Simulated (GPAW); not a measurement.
Computed results, one entry a study.

```xyz
11
Lattice="9.000 0.000 0.000 0.000 9.000 0.000 0.000 0.000 24.115" Properties=species:S:1:pos:R:3 subject="Settings that the conductance of a Cu chain with one N atom in line needs" method="GPAW LCAO, PAW setups; Landauer transmission from Green's functions with principal layers (ASE), zero bias (and 1 further level or step)" program="GPAW 26.7.0" settings_of_one_run="szp(dzp) basis, PBE, grid spacing 0.18 Å, smearing width 0.1 eV, energies (-2, 2, 0.05) eV, broadening 0.0001 eV, 1×1×3 SCF mesh, 16 k-points along the leads, period 6.9 Å, temperature 300 K, bias (0.1, 0.2, 0.5, 1, 1.5, 2) V" cost="16 runs, 13 min in all on 1 thread of Arm Neoverse V2, shared host (the runs of this entry)" notes="The geometry was built from estimated bond lengths and not relaxed, so the numbers describe this model structure. The run had no spin polarisation, so a magnetic state, which chains and small molecules with open shells often have, wasn’t tested. The currents use the zero-bias T(E) throughout, which holds only while the bias is small against the distance to the nearest feature." conductance_at_the_base_settings="0.402 G₀" range_over_the_k_points_along_the_junction_cell_1_to_6="0.367 to 0.407 G₀" range_over_the_broadening_1p0e_6_to_0p05_ev="0.248 to 0.403 G₀" range_over_the_k_points_along_the_lead_2_to_30="0.401 to 0.451 G₀" range_over_the_smearing_0p01_to_0p4_ev="0.314 to 0.433 G₀"
Cu    4.500    4.500    1.150
Cu    4.500    4.500    3.450
Cu    4.500    4.500    5.750
Cu    4.500    4.500    8.050
Cu    4.500    4.500   10.350
N     4.500    4.500   12.057
Cu    4.500    4.500   13.765
Cu    4.500    4.500   16.065
Cu    4.500    4.500   18.365
Cu    4.500    4.500   20.665
Cu    4.500    4.500   22.965
```

[Logs are printed without paths, hosts, clocks, repeated set-up lines and the standing remarks that a program may print on its own settings, such as how far it seeks lower states.]

[Hosts, paths, dates, database ids (printed as entryN), source tags and the programs' standing remarks are cut or masked in the printed files.]
